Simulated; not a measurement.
# Changed inputs in constrained RPA: VSe2 (1H sheet), part 2 of 2

Wanted: the sensitivity and cost of U and J for VSe2 (1H sheet).

Constrained RPA on PBE, plane waves, PAW.

So far. Step 4 (Changed: 3×3×1 mesh): On the V d shell, screening brings the on-site interaction from 12.4 eV down to U = 1.84 eV. Step 5 (Changed: accuracy high): On the V d shell, screening brings the on-site interaction from 12.4 eV down to U = 2.16 eV.

### 7. Changed: a keyword of another program

Contents of input.yaml:

```yaml
crystal:
  lattice:
    - [-2.87796222, 1.66159226, 0.0]
    - [0.0, -3.32318453, 0.0]
    - [0.0, 0.0, 30.36808379]
  atoms:
    - { symbol: V, position: [0.0, 0.0, 0.3120989803] }
    - { symbol: Se, position: [0.3333333333, 0.6666666667, 0.364485611] }
    - { symbol: Se, position: [0.3333333333, 0.6666666667, 0.2597123495] }
  periodic: [true, true, false]
kpoints:
  mp_grid: { grid: [12, 12, 1] }
hamiltonian:
  xc: pbe
scf:
  occupations: { method: gaussian, width: 0.08 }
  n_extra_bands: 19
  max_iter: 150
  lower_state_search: "off"
output:
  crpa:
    kmesh: [6, 6, 1]
    target_bands: [v1, c4]
    projections: [{ species: V, l: d, shell: 3 }]
    LDISENTANGLED: 1
```

On the command line:

```sh
$ dft run input.yaml --threads 4 --pin off --max-ram 14745MiB --backend cpu --events-out ev --progress --plain --runs-dir out
```

Numbers of over 12 decimals in the logs are rounded to 6 here.

Log:

```text
Error: YAML parse error: error: line 25 column 5: unknown field `LDISENTANGLED`, expected one of accuracy, bounded_pairs, pair_densities, n_empty_bands, n_guard_bands, ecut_chi, kmesh, target_bands, projections
  --> <input>:25:5
   |
23 |     target_bands: [v1, c4]
24 |     projections: [{ species: V, l: d, shell: 3 }]
25 |     LDISENTANGLED: 1
   |     ^ unknown field `LDISENTANGLED`, expected one of accuracy, bounded_pairs, pair_densities, n_empty_bands, n_guard_bands, ecut_chi, kmesh, target_bands, projections
```

The job ended after 0.03 s (4 threads of Arm Neoverse V1, shared host; peak memory 0.023 GiB).

The program refused the input before any cycle.

The program's message: “Error: YAML parse error: error: line 25 column 5: unknown field `LDISENTANGLED`, expected one of accuracy, bounded_pairs, pair_densities, n_empty_bands, n_guard_bands, ecut_chi, kmesh, target_bands, p …”

The fault put into this input: a keyword of another program.

### 8. Changed: strain -1.5%

The cell differs from the one that the last finished run ended in (a 3.323 → 3.273 Å, b 3.323 → 3.273 Å).

input.yaml, the sections that differ from step 7:

```yaml
crystal:
  lattice:
    - [-2.8347927867, 1.6366683761, 0.0]
    - [0.0, -3.273336762, 0.0]
    - [0.0, 0.0, 30.36808379]
  atoms:
    - { symbol: V, position: [0.0, 0.0, 0.3120989803] }
    - { symbol: Se, position: [0.3333333333, 0.6666666667, 0.364485611] }
    - { symbol: Se, position: [0.3333333333, 0.6666666667, 0.2597123495] }
  periodic: [true, true, false]
output:
  crpa:
    kmesh: [6, 6, 1]
    target_bands: [v1, c4]
    projections: [{ species: V, l: d, shell: 3 }]
  local_orbitals:
    kmesh: [12, 12, 1]
    orbitals: [{ species: V, l: d, shell: 3 }]
    window: { bands: [v1, c4] }
    seedname: lo
# kpoints, hamiltonian, scf: as in step 7
```

Log:

```text
[...]
Crystal: 3 atoms, lattice volume = 281.792 Å³
Basis set: ecut = 420 eV, 5609 PW (Γ)
Bands: 42, of which v1, the nominal top of the filled ones, is band 23 counted from 1 (22 counted from 0)
Symmetry: 12 space group operations
[...]
k-points: 19 of 144 (time reversal used)
[...]
χ-basis size per q: N_G = 999..1047
[...]
screened: U = 2.1010 eV, U' = 1.5645 eV, J = 0.2464 eV
      screened d-shell averages: U_bar = F0 = 1.6718 eV, J_bar = 0.3537 eV
      screened, to within: U = 3.7e-3 eV, U' = 3.7e-3 eV, J = 4.9e-4 eV
      screened d-shell averages, to within: U_bar = 2.8e-3 eV, J_bar = 7.2e-4 eV
      bare: V = 12.2269 eV, V' = 11.3492 eV, J = 0.3786 eV
      bare d-shell averages: V_bar = F0 = 11.5248 eV, J_bar = 0.5542 eV
[...]
[key lines of the parts left out:]
SCF converged after 7 iterations
Free energy (F): -13852.609274 eV
Fermi energy:    -5.402874 eV
```

Run time: 5.2 min. Hardware: 4 threads; peak memory 1.8 GiB.

Numbers from this step:

* U: 2.101 eV
* U prime (inter-orbital): 1.564 eV
* J: 0.2464 eV
* bare V: 12.23 eV
* bare J: 0.3786 eV
* stated bound on U: 0.003631 eV
* U over bare V: 0.1718
* electrons in the window: 1.0000
* head of the constrained inverse dielectric matrix: 0.4939
* least eigenvalue of the projection's overlap: 0.3111
* target functions: 5
* bands in the sums: 54
* r.m.s. miss of the model bands: 0.005512 eV
* width of the target bands: 3.987 eV
* weight of the projected orbitals in the window: 0.6354

On the V d shell, screening brings the on-site interaction from 12.2 eV down to U = 2.10 eV.

### 9. Changed: strain +1.5%

The cell differs from the one that the last finished run ended in (a 3.273 → 3.373 Å, b 3.273 → 3.373 Å).

Edit input.yaml of step 8 so:

```diff
@@ -2,4 +2,4 @@
   lattice:
-    - [-2.8347927867, 1.6366683761, 0.0]
-    - [0.0, -3.273336762, 0.0]
+    - [-2.9211316533, 1.6865161439, 0.0]
+    - [0.0, -3.3730322979, 0.0]
     - [0.0, 0.0, 30.36808379]
```

Log:

```text
[...]
Crystal: 3 atoms, lattice volume = 299.219 Å³
Basis set: ecut = 420 eV, 5897 PW (Γ)
Bands: 42, of which v1, the nominal top of the filled ones, is band 23 counted from 1 (22 counted from 0)
Symmetry: 12 space group operations
[...]
k-points: 19 of 144 (time reversal used)
[...]
χ-basis size per q: N_G = 1062..1107
[...]
screened: U = 2.2105 eV, U' = 1.6535 eV, J = 0.2541 eV
      screened d-shell averages: U_bar = F0 = 1.7649 eV, J_bar = 0.3655 eV
      screened, to within: U = 4.2e-3 eV, U' = 4.2e-3 eV, J = 5.1e-4 eV
      screened d-shell averages, to within: U_bar = 3.3e-3 eV, J_bar = 7.5e-4 eV
      bare: V = 12.5128 eV, V' = 11.5940 eV, J = 0.3910 eV
      bare d-shell averages: V_bar = F0 = 11.7778 eV, J_bar = 0.5748 eV
[...]
[key lines of the parts left out:]
SCF converged after 7 iterations
Free energy (F): -13852.608841 eV
Fermi energy:    -5.501451 eV
```

The job ended after 4.8 min (4 threads; peak memory 1.9 GiB).

Numbers from this step:

- U: 2.211 eV
- U prime (inter-orbital): 1.654 eV
- J: 0.2541 eV
- bare V: 12.51 eV
- bare J: 0.3910 eV
- stated bound on U: 0.004181 eV
- U over bare V: 0.1767
- electrons in the window: 1.0000
- head of the constrained inverse dielectric matrix: 0.5136
- least eigenvalue of the projection's overlap: 0.3375
- target functions: 5
- bands in the sums: 54
- r.m.s. miss of the model bands: 0.002553 eV
- width of the target bands: 3.542 eV
- weight of the projected orbitals in the window: 0.6501

On the V d shell, screening brings the on-site interaction from 12.5 eV down to U = 2.21 eV.

### 10. Side by side

Times are wall times on 4 threads of Arm Neoverse V1, shared host. The host was busy with other work, so they are no guide to cost.

```tsv
run	bare V (eV)	U (eV)	J (eV)	bound on U (eV)	width (eV)	time
target window	12.38	2.164	0.250	0.0039	3.76	4.6 min
9×9×1 mesh	12.31	2.175	0.250	0.0039	3.76	21 min
3×3×1 mesh	12.41	1.836	0.240	0.0035	3.76	85 s
accuracy high	12.38	2.165	0.251	0.0003	3.76	7.2 min
strain -1.5%	12.23	2.101	0.246	0.0036	3.99	5.2 min
strain +1.5%	12.51	2.211	0.254	0.0042	3.54	4.8 min
```

### 11. Results

| Item | Value |
| --- | --- |
| target window | U 2.16 eV, J 0.25 eV |
| 9×9×1 mesh | U 2.17 eV, J 0.25 eV |
| 3×3×1 mesh | U 1.84 eV, J 0.24 eV |
| accuracy high | U 2.16 eV, J 0.25 eV |
| strain -1.5% | U 2.10 eV, J 0.25 eV |
| strain +1.5% | U 2.21 eV, J 0.25 eV |

What this shows: 9×9×1 mesh moves U by +0.01 eV at 4.4 times the time. 3×3×1 mesh moves U by −0.33 eV at 0.31 times the time. Accuracy high moves U by +0.001 eV (within the solver's bounds, for the mean over orbitals). Strain -1.5% moves U by −0.06 eV. Strain +1.5% moves U by +0.05 eV. The printed bound covers the solver alone, not the mesh. The parent state is non-magnetic and the interaction static (zero frequency); U depends on the window and the orbitals, so it belongs to this model alone.

[Paths, hosts, dates, memory and timing lines, banners, echoed tables and standing remarks are left out of the program output.]

[Logs are printed without paths, hosts, clocks, repeated set-up lines and the standing remarks that a program may print on its own settings, such as how far it seeks lower states.]

[Runs of the session that timed out or met a known fault of the program may be left out.]

[Hosts, paths, dates, database ids (printed as entryN), source tags and the programs' standing remarks are cut or masked in the printed files.]
